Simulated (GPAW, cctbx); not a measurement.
# ZrCu: deformation density and structure factors from DFT

Aim: compute the bonding part of the density of ZrCu, find which reflections carry it, and see how it biases an ordinary refinement.

The structure was built from the caesium chloride structure type, with a starting volume within about 10 % of a database entry's, and then relaxed; it need not be the stable form. All numbers below are calculated.

### 1. Relax the structure

The density hangs on the geometry, so cell and atoms are relaxed first, with the symmetry held. The cutoff is set higher than for the density because stress converges slowly with plane waves.

Settings: GPAW 26.7.0, PBE, 570 eV, 6×6×6 k-points, Fermi–Dirac width 0.1 eV, BFGS to 0.03 eV/Å.

```text
cell
1.0
     3.197473684    0.000000000    0.000000000
     0.000000000    3.197473684    0.000000000
     0.000000000    0.000000000    3.197473684
Zr Cu
1 1
Direct
0.000000000 0.000000000 0.000000000
0.500000000 0.500000000 0.500000000
```

```console
$ OMP_NUM_THREADS=1 mpirun -n 4 gpaw python run.py > gpaw.log
```

```text
BFGS:    0      -11.311286        0.976508
BFGS:    1      -11.346347        0.668368
BFGS:    2      -11.379720        0.046147
BFGS:    3      -11.380167        0.002705
cell  3.2726 3.2726 3.2726  90.00 90.00 90.00
volume 35.050 A^3, largest force 0.000 eV/A, largest stress 0.02 GPa
```

After 3 steps the volume has changed by +7.2 % and the energy by -0.069 eV; the largest stress left is 0.02 GPa. It took 24 s on 4 cores of Arm Neoverse N1 (shared host), peak memory 0.71 GiB.

Relaxed structure: Pm-3m (no. 221), a = 3.2726 Å, b = 3.2726 Å, c = 3.2726 Å, α = 90.00°, β = 90.00°, γ = 90.00°.

| atom | mult. | x | y | z |
| --- | --- | --- | --- | --- |
| Zr1 | 1 | 0 | 0 | 0 |
| Cu1 | 1 | 1/2 | 1/2 | 1/2 |

### 2. Density and charge transfer

X-rays see the whole electron density, so the PAW density is rebuilt with its core regions. Subtracting spherical free atoms from the same code cancels the cores and leaves the deformation density Δρ, the part due to bonding.

Settings: PBE, 450 eV, 7×7×7 k-points, Fermi–Dirac width 0.1 eV; primitive cell of 2 atoms.

```console
$ OMP_NUM_THREADS=1 mpirun -n 4 gpaw python run.py > gpaw.log
```

```text
|iter:   1|       0s |  -14.332192 | +0.21 |       |
|iter:   2|       0s |  -11.943625 | -0.93 | -0.77 |
|iter:   3|       1s |  -11.492183 | -1.73 | -1.13 |
...
|iter:  10|       3s |  -11.244110c| -5.00 | -2.98 |
|iter:  11|       4s |  -11.244116c| -6.42 | -3.76 |
|iter:  12|       4s |  -11.244118c| -7.61c| -4.21c|
```

```text
grid (36, 36, 36)  electrons 69.000  moved by bonding 0.453 e
deformation density beyond 0.5 A of the nuclei: max 0.035, min -0.193 e/A^3
atom        x       y       z   Voronoi charge  moment
Zr1    0.0000  0.0000  0.0000      0.079       0.00
Cu2    0.5000  0.5000  0.5000     -0.079       0.00
mean inner potential of superposed free atoms 23.501 V
total magnetic moment 0.000 muB
```

Deformation density in a plane through the shortest contact of the Zr atom at the origin, in 0.01 e/Å³ (clipped at ±99); x from -1.6 to 4.4 Å, y from 2.4 down to -2.4 Å:

```text
  .  -3  -2   2   1 -13   .   .  -6   2   1  -3  -4   .   .  -3
  0  -1   0   2   3  -2  -9  -6   0   3   2  -2  -3  -4   0  -1
 -2   0   1   2   2   3   2   2   3   3   3   1  -1  -2  -2  -1
  1   1   0   0  -1   0   2   3   3   3   3   3   2   2   1   1
  3   1  -1  -1  -3  -3  -2   1   3   2  -1  -4  -1   2   3   1
  3   0  -2  -1   .  -4  -3   0   3  -1  -9   . -15  -1   3   0
  2  -1  -4   .   .   .  -4  -1   3  -3   .   .   .  -4   3   0
  3   0  -3  -4   .  -1  -2   0   3   0 -14   .  -9  -1   3   0
  3   1  -2  -3  -3  -1  -1   1   3   3   0  -4  -1   2   3   1
  3   3   2   0  -1   0   0   1   1   2   2   3   3   3   3   3
  3   2   2   3   2   2   1   0  -2  -2  -1   1   3   3   3   2
  0  -6  -8  -1   3   2   0  -1   0  -4  -3  -2   2   3   0  -6
 -7   .   . -12   2   2  -2  -3   .   .  -4  -3   1   2  -6   .
```

Atoms in or within 0.15 Å of the plane: Zr (0.0, 0.0), Cu (2.8, 0.0) Å. Dots mark points within about 0.45 Å of a nucleus; large values next to them are atomic features.

Cu gains most (-0.08 e) and Zr loses most (+0.08 e), as electronegativity suggests. Along the shortest contact from the Zr atom at the map's origin, Zr–Cu at 2.83 Å, Δρ is +0.02 e/Å³ at the midpoint and highest, +0.03, 1.72 Å from Zr (points within 0.5 Å of a nucleus left out): little piles up between the atoms, as is usual in a metallic crystal, which this run finds. At the midpoints of other shortest contacts it is +0.01 (Zr–Zr, 3.27 Å) and +0.04 (Cu–Cu, 3.27 Å) e/Å³. Point values carry grid noise of about 0.01 e/Å³. The run needed 12 iterations, 12 s.

### 3. From the density to structure factors

The Fourier components of Δρ, added to those of the free atoms, give the static X-ray structure factors; the Mott–Bethe relation turns them into the Fourier components V of the potential that fast electrons feel.

```text
static structure factors of the conventional cell: F in electrons, V (Mott-Bethe) in volts
   h  k  l      d  |F| table  |F| free   |F| DFT   change   |V| free  |V| DFT  change %
   0  1  0  3.2726     8.334     8.450     8.507    0.058     3.572    3.491     -2.3
   0  1  1  2.3141    53.596    53.404    53.104   -0.300    10.922   11.132      1.9
   1  1  1  1.8894     7.390     7.529     7.727    0.199     1.621    1.528     -5.7
   0  2  0  1.6363    46.562    46.438    46.331   -0.107     7.900    7.937      0.5
   0  2  1  1.4636     7.117     7.245     7.370    0.125     1.052    1.017     -3.3
   1  2  1  1.3360    41.730    41.705    41.660   -0.046     6.371    6.382      0.2
   0  2  2  1.1570    38.182    38.190    38.168   -0.022     5.394    5.398      0.1
   1  2  2  1.0909     7.132     7.160     7.167    0.007     0.598    0.597     -0.2
   0  3  0  1.0909     7.132     7.160     7.199    0.039     0.598    0.591     -1.0
   0  3  1  1.0349    35.441    35.445    35.445   -0.000     4.700    4.700      0.0
   1  3  1  0.9867     7.191     7.175     7.183    0.008     0.487    0.486     -0.2
   2  2  2  0.9447    33.232    33.222    33.198   -0.024     4.176    4.179      0.1
   0  3  2  0.9077     7.222     7.173     7.173    0.000     0.412    0.412     -0.0
```

The largest X-ray change is -0.30 e on 011, 0.6 % of |F|. For electrons V goes as (Z − F)/g², so a change of F counts against Z − F, which is small at low angle and wherever the atoms' terms cancel: |V| of 111 moves by -5.7 % (1.62 to 1.53 V) against +2.6 % in |F|. The last three rows change by 0.02 e or less, against 0.30 e at the top: the effect is concentrated at low angle. The tabulated Hartree–Fock atoms differ from the free DFT atoms by up to 0.19 e, so the choice of reference atom matters too.

### 4. Which functional?

The same geometry is run with other functionals, to see whether the bonding signal is larger than the spread between approximations. Free atoms are LDA for LDA and PBE otherwise; meta-GGAs and hybrids keep PBE cores. Any other changed setting is in the row's label.

| run | ΔF 011 (e) | ΔF 111 (e) | ΔF 021 (e) | q(Cu) (e) | moved (e) | time |
| --- | --- | --- | --- | --- | --- | --- |
| PBE | -0.300 | +0.199 | +0.125 | -0.079 | 0.453 | 12 s |
| LDA | -0.293 | +0.196 | +0.124 | -0.084 | 0.444 | 14 s |
| revPBE | -0.297 | +0.197 | +0.121 | -0.078 | 0.453 | 12 s |
| r2SCAN | -0.295 | +0.196 | +0.110 | -0.123 | 0.475 | 25 s |
| PBE 300 eV | -0.306 | +0.202 | +0.125 | -0.080 | 0.472 | 12 s |
| PBE 650 eV | -0.300 | +0.199 | +0.125 | -0.079 | 0.456 | 23 s |
| PBE 3×3×3 | -0.280 | +0.194 | +0.109 | -0.065 | 0.420 | 15 s |
| PBE 150 eV (unsound) | -0.313 | +0.270 | +0.396 | -0.107 | 0.711 | 7.9 s |

At the base's settings ΔF(011) spans -0.300 to -0.293 e, a spread of 2 % of the PBE value; over the three listed reflections the spread is at most 12 %, so sign and size hold across the functionals. The run marked unsound (cutoff far too low) misses ΔF(011) by 0.013 e. Times are from shared hosts.

### 5. Refining ordinary atoms against data with bonding

Routine crystallography fits spherical atoms. To see the bias, intensities are simulated from tabulated atoms plus the DFT change ΔF, so that bonding alone can misfit (1574 reflections of the full sphere, merged to the counts below, to 0.45 Å, 1 % proportional noise plus counting noise, assumed isotropic U as listed, Δρ smeared by the mean U) and refined with cctbx over different ranges.

| range | data | R1 | GooF | U Zr1 (true 0.0075) | U Cu1 (true 0.0084) | largest shift (Å) | Δρ max, min (e/Å³) |
| --- | --- | --- | --- | --- | --- | --- | --- |
| all data | 63 | 0.0027 | 1.43 | 0.0075 | 0.0084 | 0.0000 | 0.14, -0.24 |
| low resolution, d > 0.84 | 14 | 0.0035 | 2.42 | 0.0075 | 0.0085 | 0.0000 | 0.06, -0.16 |
| high order, d < 0.75 | 43 | 0.0020 | 0.98 | 0.0075 | 0.0084 | 0.0000 | 0.11, -0.07 |
| occupancies free, d > 0.7 | 22 | 0.0024 | 1.18 | 0.0075 | 0.0081 | 0.0000 | 0.09, -0.08 |

With all data GooF is 1.43, so the misfit of spherical atoms stands above the noise; the top residual peak lies 1.64 Å from Zr and 1.64 Å from Zr, between them. No U is off by more than 3 s.u. at low resolution. Symmetry fixes every coordinate, so the shifts are zero by construction. With Zr1 held at 1 and the scale free, the other occupancies refine to Cu1 0.992(0.001), on sites that are all full: they absorb part of the misfit, and only ratios to the fixed site mean anything.

### 6. Answer

Bonding moves 0.45 e in the primitive cell of ZrCu and changes the structure factors of the conventional cell in the table above by at most 0.30 e (011, 0.6 %), and among reflections above 2 % of the strongest by up to 2.6 % (111). The shortest bond, Zr–Cu, has Δρ = +0.02 e/Å³ at its midpoint, with no localised bond charge. At the base's settings ΔF(011) spans -0.300 to -0.293 e, a spread of 2 % of the PBE value; over the three listed reflections the spread is at most 12 %, so sign and size hold across the functionals. With all data GooF is 1.43, so the misfit of spherical atoms stands above the noise. Limits: static density, frozen cores, no spin–orbit coupling.

[Outputs are excerpts: Python notices, other lines and further rows are left out; steps that failed or that the build refused (PBEsol, TPSS) are not shown.]

[Logs are printed without paths, hosts, clocks, repeated set-up lines and the standing remarks that a program may print on its own settings, such as how far it seeks lower states.]
